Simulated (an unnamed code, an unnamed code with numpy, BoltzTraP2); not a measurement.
# Ca2TeSe (invented, CuAu-ordered zincblende type): polar coupling, polarons and model mobilities

Aim: how strongly do carriers in Ca2TeSe (invented, CuAu-ordered zincblende type) couple to the lattice, and what mobility can be expected? The cell was relaxed beforehand at this level; its volume lies 11.3 % under that of the starting entry.

Main program and level: unnamed code; DFT PBEsol, scalar-relativistic, plane waves, PAW.

### Step 1. Starting point

Symmetry: P-4m2, No. 115, tetragonal system. The conventional cell has a = 4.783 Å, b = 4.783 Å, c = 6.713 Å, α = 90.00°, β = 90.00°, γ = 90.00°. Nearest to Se lie 4 Ca at 2.84 Å. Nearest to Te lie 4 Ca at 3.01 Å. Nearest to Ca lie 2 Se at 2.84 Å and 2 Te at 3.01 Å. Farther neighbours and most contacts between anions are not listed.

### Step 2. Tight relaxation

The runs that follow take small differences, which need a base closer to rest than an ordinary relaxation gives.

input.yaml reads:

```yaml
crystal:
  lattice:
    - [4.7828628339, 0.0, 0.0]
    - [0.0, 4.7828628339, 0.0]
    - [0.0, 0.0, 6.7130225915]
  atoms:
    - { symbol: Se, position: [0.0, 0.0, 0.0] }
    - { symbol: Te, position: [0.5, 0.5, 0.5] }
    - { symbol: Ca, position: [0.0, 0.5, 0.2269487174] }
    - { symbol: Ca, position: [0.5, 0.0, 0.7730512826] }
kpoints:
  mp_grid: { grid: [6, 6, 4] }
hamiltonian:
  xc: pbesol
scf:
  occupations: { method: fixed }
output:
  forces: true
  stress: true
  eigenvalues: true
relax:
  adjacent_minimum: "off"
  f_tol: 0.001
  max_steps: 60
  cell: { stress_tol: 0.01 }
```

Started as:

```console
$ dft run input.yaml --threads 2 --pin off --max-ram 5120MiB --backend cpu --events-out ev --progress --plain --runs-dir out
```

Numbers of over 12 decimals in the logs are rounded to 6 here.

The program printed:

```text
Engine: dft, aarch64-unknown-linux-gnu
Pseudopotentials: kind: paw
Pseudopotential: Se, paw, valence charge 16, recommended cutoff 420 eV (normal), Se.paw
Pseudopotential: Te, paw, valence charge 16, recommended cutoff 420 eV (normal), Te.paw
Pseudopotential: Ca, paw, valence charge 10, recommended cutoff 420 eV (normal), Ca.paw
Functional definition: PBEsol
  exchange = pbesol_x
[...]
F+E_penalty+E_count = -15919.29347413 eV   max|allowed force component| = 4.231e-4 eV/Å   (the final SCF, on the basis selected at the relaxed cell)
  cell:  # Å, volume = 153.4745 Å³
    - [4.810627, 0.0, 0]
    - [0.0, 4.810627, 0.0]
    - [0, 0.0, 6.631824]
  atoms:
    - { symbol: Se, position: [0, 0.0, 0] }
    - { symbol: Te, position: [0.5, 0.5, 0.5] }
    - { symbol: Ca, position: [0, 0.5, 0.226343] }
    - { symbol: Ca, position: [0.5, 0.0, 0.773657] }
[key lines of the parts left out:]
SCF converged after 8 iterations
Free energy (F): -15919.293474 eV
Fermi energy:    3.585519 eV
P = ⅓ Tr σ = -0.0000 GPa (-0.000 kbar)
```

The job ended after 47 s (2 threads of Arm Neoverse V2, shared host; peak memory 0.46 GiB).

The steps of the relaxation:

```tsv
step	energy less that of the first step (eV)	largest force component (eV/Å)	pressure (GPa)	volume (Å³)
1	0.0000	0.0023	0.00	153.57
2	0.0000	0.0027	0.00	153.56
3	-0.0001	0.0069	0.00	153.54
4	-0.0001	0.0073	0.00	153.50
5	-0.0001	0.0030	0.00	153.48
6	-0.0002	0.0004	0.00	153.47
7*	-0.0002	0.0004	0.00	153.47
```

Relaxation steps marked * repeat the geometry before them on a plane-wave basis chosen anew for their cell, so energy and pressure can jump there.

The run keeps the 8 symmetry operations that it works with, so distortions that break them were not tested.

```tsv
conventional cell, symmetrised	before	after	change
a (Å)	4.783	4.811	+0.6 %
b (Å)	4.783	4.811	+0.6 %
c (Å)	6.713	6.632	-1.2 %
volume (Å³/atom)	38.39	38.37	-0.1 %
```

The relaxed structure:

```xyz
4
Lattice="4.8106 0.0000 0.0000 0.0000 4.8106 0.0000 0.0000 0.0000 6.6318" Properties=species:S:1:pos:R:3 pbc="T T T"
Se    0.0000    0.0000    0.0000
Te    2.4053    2.4053    3.3159
Ca    0.0000    2.4053    1.5011
Ca    2.4053    0.0000    5.1308
```

Numbers from this step:

```yaml
free_energy: -15919.2935 eV
pressure: -2.65e-5 GPa
energy_per_atom: -3979.8234 eV
volume_per_atom: 38.37 Å³
vbm_k: 0, -0.5, 0
cbm_k: 0, 0, 0
gap_on_the_ground_state_mesh: 2.410 eV
direct_gap_on_the_ground_state_mesh: 2.515 eV
```

The cell shrank by 0.1 % in volume.

### Step 3. Curvature at the band edges

Central differences along 13 directions give the curvature at each extremum. Two step lengths are used, which the caption names.

input.yaml reads:

```yaml
crystal:
  lattice:
    - [4.8106265429, 0.0, 0.0]
    - [0.0, 4.8106265429, 0.0]
    - [0.0, 0.0, 6.6318243935]
  atoms:
    - { symbol: Se, position: [0.0, 0.0, 0.0] }
    - { symbol: Te, position: [0.5, 0.5, 0.5] }
    - { symbol: Ca, position: [0.0, 0.5, 0.2263429751] }
    - { symbol: Ca, position: [0.5, 0.0, 0.7736570249] }
kpoints:
  mp_grid: { grid: [6, 6, 4] }
hamiltonian:
  xc: pbesol
scf:
  occupations: { method: gaussian, width: 0.01 }
  n_extra_bands: 10
output:
  eigenvalues: true
  eigenstates:
    kpoints:
      - [0.0, 0.0, 0.0]
      - [0.00612508, 0.0, 0.0]
      - [0.0, 0.00612508, 0.0]
      - [0.0, 0.0, 0.008443901]
      - [0.004331086, 0.004331086, 0.0]
      - [0.004331086, -0.004331086, 0.0]
      - [0.004331086, 0.0, 0.00597074]
      - [0.004331086, 0.0, -0.00597074]
      [... 204 more points cut here ...]
checkpoint:
  read: start.run
  write: ck
  compress: false
  write_wavefunctions: false
  write_every: 100000
```

The program printed:

```text
Warning: checkpoint.read: basis.xc_grid differs: saved 2, current 1 (points along each axis for each point of the dense box; where the key is left out runs that use forces, runs that use the stress, dielectric runs by a finite field, finite-displacement phonons, runs of phonons.displacement_patterns under a GGA or a meta-GGA, phonons by method: dfpt, dielectric runs by the response, runs on support functions, runs on [...]
[...]
--- Band table (eV; the first three rows and the last of 30) ---
  k-point 0: bands = [... 22 lower, 2.7781, 3.1766, 3.4807, 3.4807, 5.9956, 6.7323, 7.7283, 8.1428, ... 6 higher]
  k-point 1: bands = [... 22 lower, 2.7756, 2.8278, 3.4722, 3.4722, 6.5022, 7.0903, 8.0687, 8.1203, ... 6 higher]
  k-point 2: bands = [... 22 lower, 2.7730, 2.7730, 3.4638, 3.4638, 7.1073, 7.3297, 8.3526, 8.3550, ... 6 higher]
  k-point 29: bands = [... 22 lower, 2.6535, 2.6535, 3.0076, 3.1245, 6.5661, 6.8890, 7.7983, 7.7983, ... 6 higher]
[key lines of the parts left out:]
SCF converged after 3 iterations
Free energy (F): -15919.293486 eV
Fermi energy:    4.790580 eV
```

Wall time 56 s (2 threads); peak memory 0.76 GiB; 1.9 min of CPU time.

Numbers from this step:

* gap: 2.410 eV
* least direct gap at the extrema: 2.515 eV

Principal masses from central differences at 0.008 and 0.03 1/Å; none where several bands meet, where no mass tensor could be fitted or where the gap at the point is too small for a parabola. Band extrema:

```tsv
band	point	k1	k2	k3	valleys in the zone	degeneracy	E - E_VBM (eV)	direct gap there (eV)	m1 (m_e)	m2 (m_e)	m3 (m_e)	DOS mass of one valley (m_e)	conductivity mass (m_e)	non-parabolicity (1/eV)
conduction	Γ	0	0	0	1	1	2.41	2.515	0.32	0.476	0.476	0.417	0.409	-
conduction	M	-0.5	-0.5	0	1	1	2.654	3	1.06	1.34	1.34	1.24	1.23	-
valence	X	0	-0.5	0	2	1	0	3.706	0.981	6.13	11.9	4.16	2.37	-
valence	M	-0.5	-0.5	0	1	1	-0.3455	3	1.74	1.74	2.92	2.07	2.01	-
```

The refined gap is 2.410 eV, within a few meV of the value on the ground-state mesh. Spin–orbit coupling is left out, and with these heavy atoms it can move the edges and change the masses.

### Step 4. Deformation potentials

Levels of different cells share no zero. Differences between bands need none; single edges are taken against the potential at the nuclei and a deep semicore band.

This step: DFT PBEsol, scalar-relativistic, plane waves, PAW (unnamed code with numpy post-processing).

This step gave:

| Item | Value |
| --- | --- |
| modulus for uniform scaling (Voigt) | 30.6 GPa |
| conduction volume potential | -1.032 eV, from the deepest semicore band |
| valence volume potential | -0.153 eV, from the deepest semicore band |
| longitudinal constants | 38.3, 38.3, 28.6 GPa, along x, y and z of the run's Cartesian frame, ions relaxed |
| effective acoustic potentials | 1.06, 2.19 eV, electrons and holes, as the scattering model takes them: the volume part, with a shear part where a uniaxial potential or b and d were obtained; below cubic symmetry the r.m.s. over the strain directions that were run, each counted once |
| bulk modulus | 28.2 GPa |
| volume deformation potential of the gap | -0.879 eV, dE_gap/dlnV |
| pressure coefficient of the gap | 171.9 meV/GPa |

Central differences at +-0.005; hydro per unit volume strain; mean over a degenerate set; potential at the nuclei: smooth potential under a Gaussian of 0.2 Å, mean over atoms; neither reference gives absolute potentials. Deformation, by row:

```tsv
strain	band	point	kx (Å⁻¹)	ky (Å⁻¹)	kz (Å⁻¹)	dE/d(strain), from the electrostatic potential at the nuclei (eV)	the same from the deepest semicore band (eV)	lowest branch less the mean (eV)	highest branch less the mean (eV)
hydro	conduction	Γ	0	0	0	1.054	-1.032	-	-
hydro	conduction	M	-0.653	-0.653	0	2.61	0.525	-	-
hydro	valence	X	0	-0.653	0	1.933	-0.153	-	-
xx	conduction	Γ	0	0	0	1.417	-0.909	-	-
xx	conduction	M	-0.653	-0.653	0	2.445	0.119	-	-
xx	valence	X	0	-0.653	0	-0.985	-3.311	-	-
xx	valence	X	-0.653	0	0	2.934	0.607	-	-
zz	conduction	Γ	0	0	0	0.487	-1.187	-	-
zz	conduction	M	-0.653	-0.653	0	3.043	1.369	-	-
zz	valence	X	0	-0.653	0	3.66	1.986	-	-
```

One per cent more volume, by uniform scaling, moves the gap of 2.41 eV by -9 meV.

### Step 5. Zone-centre phonons and dielectric response

Polar scattering is set by the two dielectric constants and the longitudinal optical modes, which linear response at the zone centre gives.

This step: DFT PBEsol, scalar-relativistic, plane waves, PAW (unnamed code).

input.yaml, the sections that differ from step 3:

```yaml
scf:
  occupations: { method: fixed }
output:
  eigenvalues: true
phonons:
  method: dfpt
  dielectric: true
  rigid_motions: translations
# crystal, kpoints, hamiltonian: as in step 3
# checkpoint: removed
```

The program printed:

```text
[...]
Crystal: 4 atoms, lattice volume = 153.475 Å³
Basis set: ecut = 420 eV, 2963 PW (Γ), exchange–correlation on 72×72×90 points (8 copies of the dense FFT grid, shifted against one another)
Bands: 32, of which v1, the nominal top of the filled ones, is band 26 counted from 1 (25 counted from 0)
Symmetry: 8 space group operations
k-points: 76 of 144 (irreducible under 1 space group operation, time reversal used)
[...]
optical modes at Γ + LO–TO along q̂ = [1.0000, 0.0000, 0.0000]:
      ω (cm⁻¹)  modes    IR ((D/Å)²/amu)
[...]
optical modes at Γ + LO–TO along q̂ = [0.0000, 1.0000, 0.0000]:
      ω (cm⁻¹)  modes    IR ((D/Å)²/amu)
[...]
optical modes at Γ + LO–TO along q̂ = [0.0000, 0.0000, 1.0000]:
      ω (cm⁻¹)  modes    IR ((D/Å)²/amu)
[...]
184.54      2             4.4257
        198.83      2             7.9500
        205.40      1             0.0000
        233.43      1             6.0039
[key lines of the parts left out:]
SCF converged after 10 iterations
Free energy (F): -15919.293474 eV
Fermi energy:    3.585518 eV
```

Elapsed: 3.8 min, on 2 threads; peak memory 1.7 GiB; 7.5 min of CPU time.

This step gave:

```
point group : -42m
```

ε∞:

```
4.20 0.00 0.00
0.00 4.20 0.00
0.00 0.00 4.24
```

ε₀ (ions relaxed, fixed cell):

```
6.51 0.00 0.00
0.00 6.51 0.00
0.00 0.00 6.64
```

Born charge (rows field, columns displacement) (e), principal values of the symmetric part by kind of site:

```tsv
atom	atoms with these values	low	middle	high	mean
Se1	1	-2.08	-2.08	-1.88	-2.01
Te2	1	-1.97	-1.80	-1.80	-1.86
Ca3	2	1.89	1.93	2.00	1.94
```

In full for Se1:

```
-2.08  0.00  0.00
 0.00 -2.08  0.00
 0.00  0.00 -1.88
```

Transverse modes. Lines of the infrared spectrum (strongest = 100):

```tsv
position (cm⁻¹)	label	IR intensity ((D/A)^2/amu), degenerate modes summed, relative
51	E	0.1
120	B2	0.0
184	E	56
187	B2	76
199	E	100
205	A1	0.0
```

No LO-TO term; unit eigenvectors of the mass-weighted matrix. The modes at Γ (shares of kinetic energy by element, %):

```tsv
mode	frequency (cm⁻¹)	symmetry	Se %	Te %	Ca %
1	0.0	-	28	44	28
2	0.0	-	28	45	28
3	0.0	-	28	45	28
4	51.3	E	39	35	26
5	51.3	E	39	35	26
6	119.5	B2	54	45	1
7	184.5	E	0	20	80
8	184.5	E	0	20	80
9	186.6	B2	18	11	71
10	198.8	E	33	0	66
11	198.8	E	33	0	66
12	205.4	A1	0	0	100
```

Displacements in mode 5 (51.3 cm⁻¹), the largest set to 1:
```
Se1 -0.77  1.00  0.00
Te2  0.58 -0.75  0.00
Ca3  0.44  0.98  0.00
Ca4 -0.76 -0.57  0.00
```

Displacements in mode 7 (184.5 cm⁻¹), the largest set to 1:
```
Se1  0.00  0.00  0.00
Te2 -0.07 -0.28  0.00
Ca3  0.25 -0.10  0.00
Ca4 -0.02  1.00  0.00
```

The ions raise the dielectric constant from 4.21 to 6.56, as means over the axes. At Γ itself the modes leave out the LO-TO term; with it the longitudinal polar modes lie above their transverse partners.

### Step 6. Models fed with these numbers

The masses and dielectric data now enter closed formulas: Feynman's polaron for polar coupling, and, with the potentials and the stiffness, relaxation times for acoustic, polar and impurity scattering.

This step: DFT PBEsol, scalar-relativistic, plane waves, PAW (unnamed code with numpy post-processing).

Parabolic valleys; elastic rates added, polar scattering with in-scattering (Rode's ladder). Electrons at 300 K, model:

```tsv
n = N_ionised (cm^-3)	mobility (cm²/Vs)	|S| (uV/K)	conductivity (S/cm)	power factor (uW/cm K²)
1.00e15	87	955	0.0139	0.0127
1.00e16	85.2	758	0.136	0.0785
1.00e17	77.6	568	1.24	0.401
1.00e18	62.2	388	9.96	1.5
1.00e19	51.3	208	82.2	3.56
1.00e20	44.7	71	716	3.61
```

Isotropic Froehlich model, one effective LO mode; binding, v, w, mass and radius near 0 K, while the mobility takes v and w at 300 K. Polarons, by row:

```tsv
carrier	Froehlich alpha	alpha hw (meV)	Feynman binding energy (meV)	v	w	model mass v²/w² (band masses)	radius (Å)	Hellwarth mobility at 300 K (cm²/Vs)
electron	1.18	34.7	35.4	3.08	2.79	1.22	41	62
hole	3.72	110	117	3.55	2.37	2.26	6.86	1.92
```

300 K, model. Table of mobility, electron, mobility by carriers:

```tsv
carriers (cm^-3)	mobility, electron, mobility (cm²/Vs)
1.0e15	87
1.0e16	85.2
1.0e17	77.6
1.0e18	62.2
1.0e19	51.3
1.0e20	44.7
```

Models at n = N_ionised = 1e16 cm^-3; no intervalley or optical deformation scattering. The electron mobility by temperature; values in cm²/Vs:

```tsv
temperature (K)	Hellwarth polaron	acoustic	polar optical	impurity	total
100	346	90000	1300	4490	791
150	145	49000	345	7090	293
200	94.8	31800	173	9920	159
300	62	17300	87.8	16100	85.2
400	49.4	11300	64.1	23000	63
500	42.6	8050	53.5	30400	52.7
700	35	4860	43.1	46500	42.5
```

Models at n = N_ionised = 1e16 cm^-3; no intervalley or optical deformation scattering. The hole mobility, Hellwarth polaron by temperature:

```tsv
temperature (K)	hole mobility, Hellwarth polaron (cm²/Vs)
100	9.71
150	4.06
200	2.73
300	1.92
400	1.64
500	1.48
700	1.31
```

Formulas: α = (e²/4πε₀ħ)(1/ε∞ − 1/ε₀)√(m/2ħω) with the density-of-states mass of one valley; Feynman's variational v and w at temperature (Ōsaka), with Hellwarth's mobility on the conductivity mass; acoustic rate ∝ D² kT g(E)/C; Brooks–Herring impurities; elastic rates added at each energy, and the polar term solved with its in-scattering on Rode's ladder of energies E ± ħω; hydrogenic level 13.6 eV · m/ε₀² on the conductivity mass. The relaxation-time rows were computed again from the same inputs, since a first pass had left out the in-scattering and read low.

The models took:

| Item | Value |
| --- | --- |
| masses from | DFT PBEsol, scalar-relativistic, plane waves, PAW  |
| coupling from | DFT PBEsol, scalar-relativistic, plane waves, PAW  |
| ε∞ | 4.212  |
| ε static | 6.555  |
| LO energy | 29.49 meV, effective (Hellwarth-Biaggio B) |
| longitudinal modulus | 35.1 GPa |
| potential reference | deepest semicore band  |
| electron DOS mass | 0.417 m_e, one valley and band |
| electron conductivity mass | 0.409 m_e |
| electron valleys or bands | 1  |
| electron deformation potential | 1.06 eV (0.5 at least) |
| hole DOS mass | 4.16 m_e, one valley and band |
| hole conductivity mass | 2.37 m_e |
| hole valleys or bands | 2  |

### Step 7. Outcome

| Property | Result |
| --- | --- |
| electron polaron | α = 1.18, binding 35.4 meV, Hellwarth mobility (polar modes) 62 cm²/Vs at 300 K |
| hole polaron | α = 3.72, binding 117 meV, Hellwarth mobility (polar modes) 1.92 cm²/Vs at 300 K |
| electron mobility, model, 300 K, 1e17 cm⁻³ | 77.6 cm²/Vs |

**Reading.** The relaxation-time mobilities include in-scattering, computed again from the inputs after a first pass without it. Both carriers couple with intermediate strength, and form large polarons of raised mass. No relaxation-time mobility is given for the hole: its polar coupling is too strong for a scattering picture. The continuum model cannot tell whether a carrier traps itself on a few atoms, as holes do in many halides and oxides. Two models stand side by side: the polaron model dresses the carrier and counts polar modes alone, while the relaxation-time model keeps the bare mass and adds acoustic and impurity scattering, so their mobilities need not agree. Hellwarth's formula also reads low where kT is well under the phonon energy, by about 3kT/2ħω. For electrons at 300 K and 1e16 cm⁻³ the polar optical scattering limits the model's mobility. The pressure coefficient in the table follows from the strain along each axis, since pressure strains this cell unevenly. The masses differ strongly by direction, which one averaged mobility hides. These are closed-form models on parabolic, isotropic bands, good for trends. They leave out intervalley, optical deformation and piezoelectric scattering, so where polar coupling is weak the mobilities can be several times too high, for holes up to ten times. Semilocal functionals usually give gaps that are too small, and light masses that are too light along with them. Spin–orbit coupling is left out, which can shift and split bands of the heavier elements. The structure was built on a prototype and is not known to exist; its stability against other structures was not tested. Below cubic symmetry pressure strains the axes unequally, so the pressure coefficient is built from the potentials along the axes and differs from −a/B.

[Launcher and loader lines and one remark on files are left out of these logs.]

[Logs are printed without paths, hosts, clocks, repeated set-up lines and the standing remarks that a program may print on its own settings, such as how far it seeks lower states.]

[Hosts, paths, dates, database ids (printed as entryN), source tags and the programs' standing remarks are cut or masked in the printed files.]
